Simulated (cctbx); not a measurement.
# Resonant diffraction in TiAl2Sn2

Space group Fdd2 (no. 43), a = 9.7600 Å, b = 14.5400 Å, c = 5.6900 Å, α = 90.00°, β = 90.00°, γ = 90.00°.

```
atom  mult.       x       y       z  Ueq (Å²)
 Sn1     16  0.1797  0.4478  0.2391    0.0058
 Ti1      8     3/4     1/4  0.8763    0.0068
 Al1     16  0.1839  0.3628  0.7503    0.0086
```

The model was made for the exercise: a known structure type with other elements put in, its volume estimated, not relaxed; displacement parameters are assumed.

Calculated with cctbx: free-atom f′ and f″ from the Sasaki tables, no fine structure; amplitudes in electrons.

How do |F(hkl)| and |F(−h−k−l)| change across the Ti K edge?

```text
E (eV)    f'(Ti)   f''           |F|4 0 0        |F|1 3 1        |F|4 4 0        |F|0 4 0
   4366   -2.01   0.56       35.1/  35.1    215.0/ 213.2     87.7/  87.7    117.3/ 117.3
   4716   -2.82   0.49       39.9/  39.9    247.5/ 243.8     78.9/  78.9    125.1/ 125.1
   4846   -3.54   0.46       42.8/  42.8    256.5/ 251.5     72.6/  72.6    122.5/ 122.5
   4906   -4.27   0.45       46.5/  46.5    262.4/ 256.0     66.7/  66.7    118.1/ 118.1
   4936   -5.02   0.45       50.8/  50.8    267.3/ 259.5     60.8/  60.8    113.1/ 113.1
   4951   -5.73   0.45       55.1/  55.1    271.7/ 262.4     55.3/  55.3    108.1/ 108.1
   4958   -6.38   0.44       59.3/  59.3    275.5/ 265.0     50.2/  50.2    103.5/ 103.5
   4962   -7.07   0.44       63.8/  63.8    279.4/ 267.6     44.9/  44.9     98.6/  98.6
   4970   -7.47   4.00       57.7/  57.7    284.8/ 254.7     47.2/  47.2    111.2/ 111.2
   4974   -6.55   4.00       50.7/  50.7    279.8/ 251.3     53.5/  53.5    116.9/ 116.9
   4981   -5.78   3.99       44.7/  44.7    275.8/ 248.6     59.0/  59.0    121.9/ 121.9
   4996   -5.00   3.96       38.9/  38.9    271.9/ 246.2     64.5/  64.5    127.0/ 127.0
   5026   -4.12   3.92       32.5/  32.5    267.8/ 243.9     70.8/  70.8    133.0/ 133.0
   5116   -2.99   3.79       24.9/  24.9    263.7/ 242.6     78.6/  78.6    141.2/ 141.2
   5366   -1.81   3.50       18.3/  18.3    261.7/ 244.1     86.4/  86.4    150.4/ 150.4
```

The edge is at 4966 eV. f′ of Ti falls from -3.5 e at 4846 eV to -7.1 e at 4 eV below it, and f″ steps from 0.44 to 4.00 e across it. Over that approach |F| changes by +49 % (4 0 0), +9 % (1 3 1), -38 % (4 4 0) and -20 % (0 4 0): a reflection falls where Ti scatters in phase with the total and rises where it scatters against it; it hardly moves where the Ti term is small or cancels by symmetry or lies in quadrature to the total. The f″ term interferes with the normal scattering with opposite sign for the two Friedel mates. The largest Friedel difference in the scan is 11.2 % of the mean (1 3 1, at 4970 eV).

Run time: 0.43 s on 1 thread of AMD EPYC 7R43 (Zen 3), shared host (cctbx, resonant scattering, TiAl2Sn2).

[Logs are printed without paths, hosts, clocks, repeated set-up lines and the standing remarks that a program may print on its own settings, such as how far it seeks lower states.]
